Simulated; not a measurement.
# Pb on Ta(110), ontop start, 2x2 cell: photoemission fingerprints, part 2 of 2

Wanted: core-level shifts and unfolded surface bands for Pb on Ta(110), ontop start, 2x2 cell.

DFT, PBE, plane-wave PAW, default files, scalar-relativistic.

So far, work function, upper face (eV): step 2 (the clean face) 4.79; step 3 (relaxation) 4.38.

## Step 4: Bands by layer (continued)

The DOS has structure finer than the step of the table below, so its rows give means over 1 eV, whole bins alone (the curve runs from -18.4 to 1.88 eV). Peaks (eV: height): total -16.4: 32.1, -2.9: 18.1, -1.4: 31.8, -0.3: 28.3; Ta 5d -2.9: 14.9, -1.4: 29.5; Ta 6s -8.1: 0.947, -4.1: 4.16, -3.6: 3.66, -0.3: 2.44; Ta 6p* -2.9: 0.375, 0.0: 1.53, 0.5: 1.55, 1.1: 1.60; Pb 6p -0.5: 1.29, 0.5: 1.18.

* holds the states left over by the projection beside any projected weight of its own. The DOS by E, zero at the Fermi level; means over each step; values in states/eV/cell:

| E (eV) | total | Ta 5d | Ta 6s | Ta 6p* | Pb 6p | Pb 6s | Pb 5d |
| --- | --- | --- | --- | --- | --- | --- | --- |
| -17 | 1.95 | 0.00272 | 0.00100 | 1.7e-4 | 3.3e-5 | 0 | 1.95 |
| -16 | 8.05 | 0.0138 | 0.00496 | 9.3e-4 | 1.7e-4 | 5.8e-6 | 8.03 |
| -15 | 0 | 0 | 0 | 0 | 0 | 0 | 0 |
| -14 | 0 | 0 | 0 | 0 | 0 | 0 | 0 |
| -13 | 0 | 0 | 0 | 0 | 0 | 0 | 0 |
| -12 | 0 | 0 | 0 | 0 | 0 | 0 | 0 |
| -11 | 0 | 0 | 0 | 0 | 0 | 0 | 0 |
| -10 | 0 | 0 | 0 | 0 | 0 | 0 | 0 |
| -9 | 0.00902 | 4.3e-4 | 0.00243 | 4.8e-5 | 8.1e-5 | 0.00602 | 0 |
| -8 | 2.00 | 0.133 | 0.334 | 0.0129 | 0.0151 | 1.50 | 6.4e-4 |
| -7 | 0.792 | 0.0155 | 0.714 | 0.0147 | 5.3e-4 | 0.0477 | 0 |
| -6 | 1.80 | 0.131 | 1.55 | 0.0522 | 0.00684 | 0.0585 | 1.9e-4 |
| -5 | 3.14 | 0.671 | 2.30 | 0.0995 | 0.0239 | 0.0455 | 5.2e-4 |
| -4 | 8.98 | 5.15 | 3.51 | 0.194 | 0.0741 | 0.0420 | 0.00154 |
| -3 | 14.6 | 11.7 | 2.50 | 0.305 | 0.145 | 0.0362 | 0.00263 |
| -2 | 11.9 | 10.7 | 0.549 | 0.279 | 0.340 | 0.0303 | 0.00281 |
| -1 | 27.5 | 24.4 | 1.12 | 0.868 | 1.07 | 0.0808 | 0.00381 |
| 0 | 22.3 | 18.0 | 1.80 | 1.41 | 1.05 | 0.0224 | 0.00223 |
| 1 | 11.6 | 8.90 | 0.709 | 1.23 | 0.715 | 0.00431 | 8.4e-4 |

Simulated valence spectra by photon energy, shown to 13 eV, since a deeper line would dwarf them at some energies; the 100 % can be that line's tail at the edge; this run's widths, added to any smearing of the DOS itself: Gaussian 0.45 eV, Lorentzian 0.2 eV plus 0.05 an eV of depth. The intensity by binding energy, zero at the Fermi level; values in % of the maximum within 13 eV:

| binding energy (eV) | 21.2 eV | 150 eV | 1486.7 eV | 5414.7 eV | 8047.8 eV |
| --- | --- | --- | --- | --- | --- |
| -1.0 | 2.79 | 3.27 | 2.93 | 3.00 | 3.06 |
| -0.5 | 7.30 | 7.97 | 7.50 | 7.67 | 7.80 |
| 0.0 | 46.5 | 48.6 | 47.3 | 48.5 | 49.3 |
| 0.5 | 86.5 | 90.0 | 87.9 | 89.9 | 91.2 |
| 1.0 | 97.5 | 98.8 | 97.8 | 98.3 | 98.6 |
| 1.5 | 87.4 | 86.8 | 86.9 | 86.3 | 85.9 |
| 2.0 | 46.1 | 47.2 | 45.9 | 45.8 | 45.9 |
| 2.5 | 44.6 | 45.8 | 45.6 | 46.3 | 47.0 |
| 3.0 | 47.8 | 50.8 | 49.6 | 51.3 | 52.9 |
| 3.5 | 35.3 | 41.0 | 37.5 | 40.1 | 42.5 |
| 4.0 | 23.0 | 30.0 | 25.5 | 28.6 | 31.4 |
| 4.5 | 11.7 | 18.9 | 14.0 | 17.1 | 19.8 |
| 5.0 | 5.30 | 11.8 | 7.29 | 9.88 | 12.2 |
| 5.5 | 2.85 | 8.69 | 4.60 | 6.81 | 8.76 |
| 6.0 | 1.80 | 7.09 | 3.33 | 5.20 | 6.85 |
| 6.5 | 1.18 | 5.76 | 2.44 | 3.88 | 5.15 |
| 7.0 | 0.924 | 5.88 | 2.14 | 3.45 | 4.63 |
| 7.5 | 1.05 | 9.10 | 2.58 | 4.32 | 5.93 |
| 8.0 | 1.74 | 19.0 | 4.58 | 8.22 | 11.6 |
| 8.5 | 1.15 | 12.7 | 3.14 | 5.41 | 7.53 |
| 9.0 | 0.518 | 5.34 | 1.53 | 2.22 | 2.85 |
| 9.5 | 0.340 | 3.79 | 1.18 | 1.49 | 1.76 |
| 10.0 | 0.265 | 3.57 | 1.12 | 1.32 | 1.48 |
| 10.5 | 0.220 | 3.76 | 1.17 | 1.32 | 1.43 |
| 11.0 | 0.188 | 4.21 | 1.29 | 1.42 | 1.50 |
| 11.5 | - | 4.92 | 1.48 | 1.60 | 1.67 |
| 12.0 | - | 5.94 | 1.76 | 1.88 | 1.94 |
| 12.5 | - | 7.42 | 2.17 | 2.30 | 2.36 |

Maxima picked by a test of local sharpness, so broad peaks and shoulders can be missing; peaks within 0.45 eV of a curve's cut are left out. Valence peaks, by row:

| photon energy (eV) | binding energy (eV) | height (% of the maximum within 13 eV) | main shell | its share (%) |
| --- | --- | --- | --- | --- |
| 21.2 | 2.9 | 48.61 | Ta 5d | 99.18 |
| 21.2 | 1.2 | 100 | Ta 5d | 98.28 |
| 150 | 16.4 | 364.1 | Pb 5d | 99.95 |
| 150 | 8.1 | 19.75 | Pb 6s | 78.97 |
| 150 | 2.95 | 51.11 | Ta 5d | 84.05 |
| 150 | 1.15 | 100 | Ta 5d | 88.41 |
| 1487 | 16.4 | 102.7 | Pb 5d | 99.88 |
| 1487 | 8.1 | 4.717 | Pb 6s | 62.42 |
| 1487 | 2.9 | 50.28 | Ta 5d | 95.28 |
| 1487 | 1.2 | 100 | Ta 5d | 97.44 |
| 5415 | 16.4 | 107.4 | Pb 5d | 99.87 |
| 5415 | 8.1 | 8.49 | Pb 6s | 74.39 |
| 5415 | 2.9 | 51.82 | Ta 5d | 89.72 |
| 5415 | 1.15 | 100 | Ta 5d | 94.5 |
| 8048 | 16.4 | 108.5 | Pb 5d | 99.86 |
| 8048 | 8.1 | 12.03 | Pb 6s | 78.79 |
| 8048 | 2.95 | 53.24 | Ta 5d | 84.75 |
| 8048 | 1.15 | 100 | Ta 5d | 92.23 |

The planar mean, electrostatic potential oscillates, so the rows of the table below give means over windows of 2.33 Å about each position, cut where the curve ends. Its maxima inside the range that stand out by 2 % of the span (Å: eV): 8.6: -1.29, 11.0: -1.33, 13.3: -1.93, 15.9: 1.21. Its minima: 7.5: -19.6, 9.9: -19.5, 12.2: -19.5, 14.5: -19.5, 16.9: -1.06.

From the Fermi level. The planar mean, electrostatic potential by z; means over each step:

z (Å), planar mean, electrostatic potential (eV) and a bar from the least value:
```
     1.17        4.8 ##############################
     3.50        4.8 ##############################
     5.83        1.2 #######################
     8.16      -10.1 #
    10.48      -10.0 #
    12.82      -10.4 
    15.14       -8.4 ####
    17.48        1.1 #######################
    19.80        4.3 #############################
    22.13        4.4 #############################
    24.46        4.5 #############################
```

Shapes are the site's partial DOS without matrix elements, which overweights lines from ligand s bands. The intensity, Ta L-beta5 by emission energy less the core level's binding energy, zero at the Fermi level; read off at these points:

| emission energy less the core level's binding energy (eV) | intensity, Ta L-beta5 (% of the unpolarised maximum) |
| --- | --- |
| -18.0 | 2.75 |
| -17.0 | 3.13 |
| -16.0 | 3.58 |
| -15.0 | 4.12 |
| -14.0 | 4.81 |
| -13.0 | 5.69 |
| -12.0 | 6.83 |
| -11.0 | 8.36 |
| -10.0 | 10.4 |
| -9.0 | 13.4 |
| -8.0 | 17.6 |
| -7.0 | 23.9 |
| -6.0 | 33.4 |
| -5.0 | 47.4 |
| -4.0 | 65.4 |
| -3.0 | 83.8 |
| -2.0 | 97.2 |
| -1.4 | 100.0 |
| -1.0 | 98.5 |
| 0.0 | 83.1 |
| 1.0 | 60.1 |

Window up to 1.9 eV. Shell moments, by row:

| element | shell | occupied states an atom | centre of occupied part (eV) | rms width of occupied part (eV) | centre up to the window's top (eV) | rms width up to the window's top (eV) |
| --- | --- | --- | --- | --- | --- | --- |
| Pb | 6s | 1.867 | -7.256 | 1.999 | -7.216 | 2.073 |
| Pb | 6p | 2.245 | -1.249 | 1.178 | -0.4588 | 1.401 |
| Pb | 5d | 9.989 | -16.37 | 0.5273 | -16.36 | 0.5881 |
| Ta | 6s | 0.8569 | -3.832 | 1.948 | -3.337 | 2.336 |
| Ta | 6p* | 0.1594 | -1.664 | 1.637 | -0.5006 | 1.766 |
| Ta | 5d | 3.976 | -1.711 | 1.26 | -1.094 | 1.578 |

The spectra weight each projected shell by its atomic cross section (Dirac–Hartree–Slater) and angular factor, for unpolarised light with the analyser at 54.7° from the beam. Broadening, on top of any smearing of the DOS itself: a Gaussian of 0.45 eV and a Lorentzian of 0.2 eV plus 0.05 times the binding energy (full widths), Fermi edge at 77 K. Each atom is damped by exp[−depth/(λ cos θ)], θ = 45° from the normal, λ from the universal curve. The files freeze Ta 4f, so the spectra stop above those lines. Curves are cut 10 eV under the photon energy, above any shell that the free atom's threshold puts out of reach, or at the lower edge of the window: 11.2 eV at 21.2 eV, 18.4 eV at 150 eV, 18.4 eV at 1486.7 eV, 18.4 eV at 5414.7 eV and 18.4 eV at 8047.8 eV. A star in tables and legends marks shells that hold the states left over by the projection (1.6 % of the filled ones), a stand-in for orbitals that the files don't project on. Dipole terms alone, which is rough above 3 keV; no background, satellites or final-state effects.

How the area divides among the shells (%):

| shell | 21.2 eV | 150 eV | 1486.7 eV | 5414.7 eV | 8047.8 eV |
| --- | --- | --- | --- | --- | --- |
| Pb 6s | 0.4 | 2.5 | 1.0 | 2.0 | 2.9 |
| Pb 6p | 1.4 | 1.8 | 0.7 | 1.3 | 1.7 |
| Pb 5d | 0.0 | 67.0 | 38.8 | 38.6 | 37.7 |
| Ta 6s | 0.1 | 3.3 | 2.2 | 5.2 | 7.6 |
| Ta 5d | 97.9 | 25.3 | 57.1 | 52.7 | 49.7 |

Cross sections used, in Mb an electron:

| shell | 21.2 eV | 150 eV | 1486.7 eV | 5414.7 eV | 8047.8 eV |
| --- | --- | --- | --- | --- | --- |
| Pb 6s | 0.31 | 0.010 | 4.9e-4 | 5.5e-5 | 2.6e-5 |
| Pb 6p | 0.99 | 0.0060 | 2.8e-4 | 3.0e-5 | 1.3e-5 |
| Pb 5d | - | 0.051 | 0.0037 | 2.0e-4 | 6.5e-5 |
| Ta 6s | 0.025 | 0.0056 | 2.3e-4 | 2.4e-5 | 1.1e-5 |
| Ta 5d | 5.2 | 0.0093 | 0.0012 | 5.2e-5 | 1.6e-5 |

Regions along c: top from 15.7 to 20.9 Å, middle from 11.0 to 13.4 Å, bottom from 3.5 to 8.8 Å. The top region begins above the slab's first layer, so it holds the added atoms alone, and the space between regions isn't listed.

States with weight above 0.08 nearest the zero at Γ of the zone, within the window kept, -7.3 to 2.2 eV (levels that the program groups as degenerate share a row):

| E (eV) | weight, total | weight, top | weight, middle | weight, bottom |
| --- | --- | --- | --- | --- |
| -1.05 | 0.98 | 0.00 | 0.09 | 0.43 |
| -0.42 | 0.95 | 0.07 | 0.12 | 0.56 |
| -0.33 | 0.10 | 0.07 | 0.01 | 0.01 |
| -0.30 | 0.98 | 0.00 | 0.15 | 0.34 |
| -0.09 | 0.86 | 0.18 | 0.05 | 0.31 |
| 0.35 | 0.91 | 0.03 | 0.16 | 0.36 |
| 0.41 | 0.99 | 0.00 | 0.39 | 0.11 |
| 0.57 | 0.98 | 0.01 | 0.44 | 0.09 |
| 0.74 | 0.22 | 0.06 | 0.02 | 0.08 |
| 1.07 | 0.97 | 0.00 | 0.38 | 0.13 |

States with weight above 0.08 nearest the zero at (0,½) of the zone, within the window kept, -7.3 to 2.2 eV (levels that the program groups as degenerate share a row):

| E (eV) | weight, total | weight, top | weight, middle | weight, bottom |
| --- | --- | --- | --- | --- |
| -1.21 | 0.96 | 0.01 | 0.39 | 0.12 |
| -0.90 | 0.92 | 0.08 | 0.21 | 0.25 |
| -0.45 | 0.14 | 0.02 | 0.01 | 0.04 |
| -0.22 | 0.11 | 0.02 | 0.03 | 0.02 |
| 0.07 | 0.72 | 0.01 | 0.09 | 0.27 |
| 0.53 | 0.51 | 0.19 | 0.09 | 0.06 |
| 0.70 | 0.25 | 0.02 | 0.08 | 0.10 |
| 1.28 | 0.10 | 0.02 | 0.02 | 0.02 |
| 1.76 | 0.95 | 0.08 | 0.18 | 0.24 |
| 1.88 | 0.76 | 0.02 | 0.07 | 0.46 |

The largest force component on a free atom is 0.032 eV/Å, a little over the usual target of 0.03 eV/Å. At the Fermi level the DOS is 23.31 states/eV a cell, and on the broadened curves Ta 5d holds 81 % of the total there.

## Step 5: With spin–orbit coupling

This step: DFT, PBE, plane-wave PAW, default files, with spin-orbit coupling.

Spin–orbit coupling splits and shifts levels of heavy atoms, so the bands are solved again with spinors.

Contents of input.yaml:

```yaml
crystal:
  lattice:
    - [6.62, 0.0, 0.0]
    - [3.31, 4.6810468915, 0.0]
    - [0.0, 0.0, 24.6715703372]
  atoms:
    - { symbol: Pb, position: [0.2494575579, 0.0, 0.6855533342] }
    - { symbol: Ta, position: [-0.0118609222, 0.0, 0.5852569091] }
    - { symbol: Ta, position: [0.5113678628, 0.0, 0.5852876407] }
    - { symbol: Ta, position: [0.009418055, 0.4806821977, 0.5866268821] }
    - { symbol: Ta, position: [0.4901002527, 0.5193178023, 0.5866268821] }
    - { symbol: Ta, position: [0.7498773474, 0.5000210263, 0.4936288844] }
    - { symbol: Ta, position: [0.2498983738, 0.4999789737, 0.4936288844] }
    - { symbol: Ta, position: [0.7498347368, 0.0, 0.4926738153] }
    - { symbol: Ta, position: [0.2499258055, 0.0, 0.4947679128] }
    - { symbol: Ta, position: [0.0, 0.0, 0.398860847] }
    - { symbol: Ta, position: [0.5, 0.0, 0.398860847] }
    - { symbol: Ta, position: [0.0, 0.5, 0.398860847] }
    - { symbol: Ta, position: [0.5, 0.5, 0.398860847] }
    - { symbol: Ta, position: [0.75, 0.5, 0.303993621] }
    - { symbol: Ta, position: [0.25, 0.5, 0.303993621] }
    - { symbol: Ta, position: [0.75, 0.0, 0.303993621] }
    - { symbol: Ta, position: [0.25, 0.0, 0.303993621] }
kpoints:
  mp_grid: { grid: [8, 8, 1] }
  band_path:
    path:
      - [[0.5, 0.0, 0.0], [0.0, 0.0, 0.0], [0.0, 0.5, 0.0]]
      - [[0.5, 0.5, 0.0], [0.0, 0.0, 0.0], [0.5, -0.5, 0.0]]
    npoints: 15
scf:
  occupations: { method: fermi_dirac, width: 0.05 }
  n_extra_bands: 42
hamiltonian:
  xc: pbe
  pseudopotentials: { kind: paw_fr }
output:
  forces: true
  write_potential: true
  volumetric_format: []
  fatbands: true
efield:
  axis: 3
  dipole_correction: true
magnetization:
  noncollinear: true
  spin_orbit: true
```

Started as:

```console
$ dft run input.yaml --threads 8 --pin off --max-ram 20480MiB --backend cpu --events-out ev --progress --plain --runs-dir out
```

Run time: 39 min. Hardware: 8 threads of Arm Neoverse V1, shared host; peak memory 15 GiB.

The run was cut off at the time limit after its SCF cycle had converged; no result of it is taken.

## Step 6: Core levels by total-energy differences

This step: DFT, PBE, plane-wave PAW, default files, scalar-relativistic.

XPS shifts tell sites apart. Each chosen atom gets a core hole in a self-consistent pass of its own.

Contents of input.yaml:

```yaml
crystal:
  lattice:
    - [6.62, 0.0, 0.0]
    - [3.31, 4.6810468915, 0.0]
    - [0.0, 0.0, 24.6715703372]
  atoms:
    - { symbol: Pb_h, position: [0.2494575579, 0.0, 0.6855533342] }
    - { symbol: Ta_h, position: [-0.0118609222, 0.0, 0.5852569091] }
    - { symbol: Ta_h, position: [0.5113678628, 0.0, 0.5852876407] }
    - { symbol: Ta, position: [0.009418055, 0.4806821977, 0.5866268821] }
    - { symbol: Ta, position: [0.4901002527, 0.5193178023, 0.5866268821] }
    - { symbol: Ta, position: [0.7498773474, 0.5000210263, 0.4936288844] }
    - { symbol: Ta, position: [0.2498983738, 0.4999789737, 0.4936288844] }
    - { symbol: Ta, position: [0.7498347368, 0.0, 0.4926738153] }
    - { symbol: Ta, position: [0.2499258055, 0.0, 0.4947679128] }
    - { symbol: Ta_h, position: [0.0, 0.0, 0.398860847] }
    - { symbol: Ta, position: [0.5, 0.0, 0.398860847] }
    - { symbol: Ta, position: [0.0, 0.5, 0.398860847] }
    - { symbol: Ta, position: [0.5, 0.5, 0.398860847] }
    - { symbol: Ta, position: [0.75, 0.5, 0.303993621] }
    - { symbol: Ta, position: [0.25, 0.5, 0.303993621] }
    - { symbol: Ta, position: [0.75, 0.0, 0.303993621] }
    - { symbol: Ta, position: [0.25, 0.0, 0.303993621] }
kpoints:
  mp_grid: { grid: [8, 8, 1] }
scf:
  occupations: { method: fermi_dirac, width: 0.05 }
  n_extra_bands: 14
hamiltonian:
  xc: pbe
  pseudopotentials: { kind: paw }
output:
  forces: true
  write_potential: true
  volumetric_format: []
  core_levels:
    shells: { Pb_h: "4f", Ta_h: "4f" }
    counted_from: fermi_level
    add_spin: false
efield:
  axis: 3
  dipole_correction: true
```

Elapsed: 4.3 min, on 8 threads; peak memory 4.4 GiB.

Levels are total-energy differences with one electron taken from the core. The electron goes to the Fermi level, so the difference is a binding energy from E_F. The hole's nearest image is 5.7 Å away, and the holes carry no spin, so absolute levels are rough.

| atom | region | shell | level (eV) | shift (eV) | j lines (eV) | doubts |
| --- | --- | --- | --- | --- | --- | --- |
| Pb1 | adsorbate | 4f | 136.67 | - | 139.42 / 134.61 | - |
| Ta2 | layer 1 | 4f | 22.86 | +0.14 | 23.94 / 22.05 | dataset error 0.25 eV |
| Ta3 | layer 1 | 4f | 22.86 | +0.14 | 23.94 / 22.05 | dataset error 0.25 eV |
| Ta10 | layer 3 | 4f | 22.72 | +0.00 | 23.80 / 21.91 | dataset error 0.25 eV |

Levels of p, d and f shells are means over their two j lines, weighted by degeneracy; the splitting comes from the atom's own solve. Shifts count from the last listed atom of each element.

The Ta 4f lines of the listed atoms alone (other atoms of the cell aren't counted), as Gaussians 0.5 eV wide, no depth weighting. Table of intensity by Ta 4f level; read off at these points:

| Ta 4f level (eV) | intensity (%) |
| --- | --- |
| 21.00 | 0.00384 |
| 21.20 | 0.153 |
| 21.40 | 2.57 |
| 21.60 | 19.3 |
| 21.80 | 65.3 |
| 22.00 | 99.9 |
| 22.20 | 68.4 |
| 22.40 | 20.5 |
| 22.60 | 2.64 |
| 22.80 | 0.145 |
| 23.00 | 0.0275 |
| 23.20 | 0.605 |
| 23.40 | 6.48 |
| 23.60 | 31.3 |
| 23.80 | 68.4 |
| 23.90 | 74.9 |
| 24.00 | 67.2 |
| 24.20 | 29.3 |
| 24.40 | 5.53 |
| 24.60 | 0.441 |
| 24.80 | 0.0151 |
| 25.00 | 2.1e-4 |

## Step 7: Spin texture

This step: DFT, PBE, plane-wave PAW, default files, with spin-orbit coupling.

With spinors each state has a spin direction, which spin-resolved photoemission measures; a small grid round the zone centre shows its winding.

Contents of input.yaml:

```yaml
crystal:
  lattice:
    - [6.62, 0.0, 0.0]
    - [3.31, 4.6810468915, 0.0]
    - [0.0, 0.0, 24.6715703372]
  atoms:
    - { symbol: Pb, position: [0.2494575579, 0.0, 0.6855533342] }
    - { symbol: Ta, position: [-0.0118609222, 0.0, 0.5852569091] }
    - { symbol: Ta, position: [0.5113678628, 0.0, 0.5852876407] }
    - { symbol: Ta, position: [0.009418055, 0.4806821977, 0.5866268821] }
    - { symbol: Ta, position: [0.4901002527, 0.5193178023, 0.5866268821] }
    - { symbol: Ta, position: [0.7498773474, 0.5000210263, 0.4936288844] }
    - { symbol: Ta, position: [0.2498983738, 0.4999789737, 0.4936288844] }
    - { symbol: Ta, position: [0.7498347368, 0.0, 0.4926738153] }
    - { symbol: Ta, position: [0.2499258055, 0.0, 0.4947679128] }
    - { symbol: Ta, position: [0.0, 0.0, 0.398860847] }
    - { symbol: Ta, position: [0.5, 0.0, 0.398860847] }
    - { symbol: Ta, position: [0.0, 0.5, 0.398860847] }
    - { symbol: Ta, position: [0.5, 0.5, 0.398860847] }
    - { symbol: Ta, position: [0.75, 0.5, 0.303993621] }
    - { symbol: Ta, position: [0.25, 0.5, 0.303993621] }
    - { symbol: Ta, position: [0.75, 0.0, 0.303993621] }
    - { symbol: Ta, position: [0.25, 0.0, 0.303993621] }
kpoints:
  mp_grid: { grid: [8, 8, 1] }
  band_path:
    path:
      - [-0.4214423, -0.5087258, 0.0]
      - [-0.3160817, -0.4560456, 0.0]
      - [-0.2107211, -0.4033653, 0.0]
      - [-0.1053606, -0.350685, 0.0]
      - [0.0, -0.2980047, 0.0]
      - [0.1053606, -0.2453244, 0.0]
      # [... 73 more points ...]
      - [0.3160817, 0.4560456, 0.0]
      - [0.4214423, 0.5087258, 0.0]
    npoints: 1
scf:
  occupations: { method: fermi_dirac, width: 0.05 }
  n_extra_bands: 42
hamiltonian:
  xc: pbe
  pseudopotentials: { kind: paw_fr }
output:
  forces: true
  write_potential: true
  volumetric_format: []
  fatbands: true
efield:
  axis: 3
  dipole_correction: true
magnetization:
  noncollinear: true
  spin_orbit: true
```

The job ended after 27 min (8 threads; peak memory 15 GiB).

The run was cut off at the time limit after its SCF cycle had converged; no result of it is taken.

## Step 8: Results

```yaml
work_function: 4.38 eV (other face 4.83 eV)
change_from_the_clean_face: -0.42 eV
ta_5d_centre_of_the_filled_part_above_minus_10_ev_from_the_plotted_curve_layer_1: -1.73 eV
ta_5d_centre_of_the_filled_part_above_minus_10_ev_from_the_plotted_curve_layer_3: -1.85 eV
ta_core_shifts_among_the_listed_atoms_from_the_last_listed_one: +0.00 to +0.14 eV
```

In words: The Fermi level of Pb on Ta(110), ontop start, 2x2 cell lies 4.38 eV (other face 4.83 eV) below the vacuum, a change of -0.42 eV from the clean face. Only the strongest levels a point were stored, too few to count surface states. The group slid 1.6 Å sideways from its starting site. After relaxation Pb1 stands 2.46 Å above the top layer, bonded to 4 Ta atoms at 3.02 to 3.32 Å. The bare lower face differs from the lower face of the clean 1×1 slab by 0.03 eV, a measure of the error from mesh and slab. Core shifts: Ta +0.00 to +0.14 eV. At 21.2 eV the valence spectrum has its highest listed peaks within 10.8 eV at 1.2 eV (Ta 5d) and 2.9 eV (Ta 5d). At 1486.7 eV the valence spectrum has its highest listed peaks within 13 eV at 1.2 eV (Ta 5d) and 2.9 eV (Ta 5d), and the deeper Pb 5d line at 16.4 eV is higher still (without the spin–orbit splitting that a measurement shows). The shell named is the one with most of the intensity, cross sections included, not always the one with most states there. Semilocal functionals put filled localised shells such as Pb 5d too near the top of the filled states. Spin–orbit coupling is left out, which matters for the heavy atoms here. The slab's own atoms span 7.0 Å, so bulk bands appear as a few quantum-well levels, and states of the two faces can mix.

[Logs are printed without paths, hosts, clocks, repeated set-up lines and the standing remarks that a program may print on its own settings, such as how far it seeks lower states.]

[Hosts, paths, dates, database ids (printed as entryN), source tags and the programs' standing remarks are cut or masked in the printed files.]

[Maps of the electrostatic potential energy from the program leave out the sawtooth potential of an applied field or a dipole correction, so their vacuum need not be flat; work functions include it.]
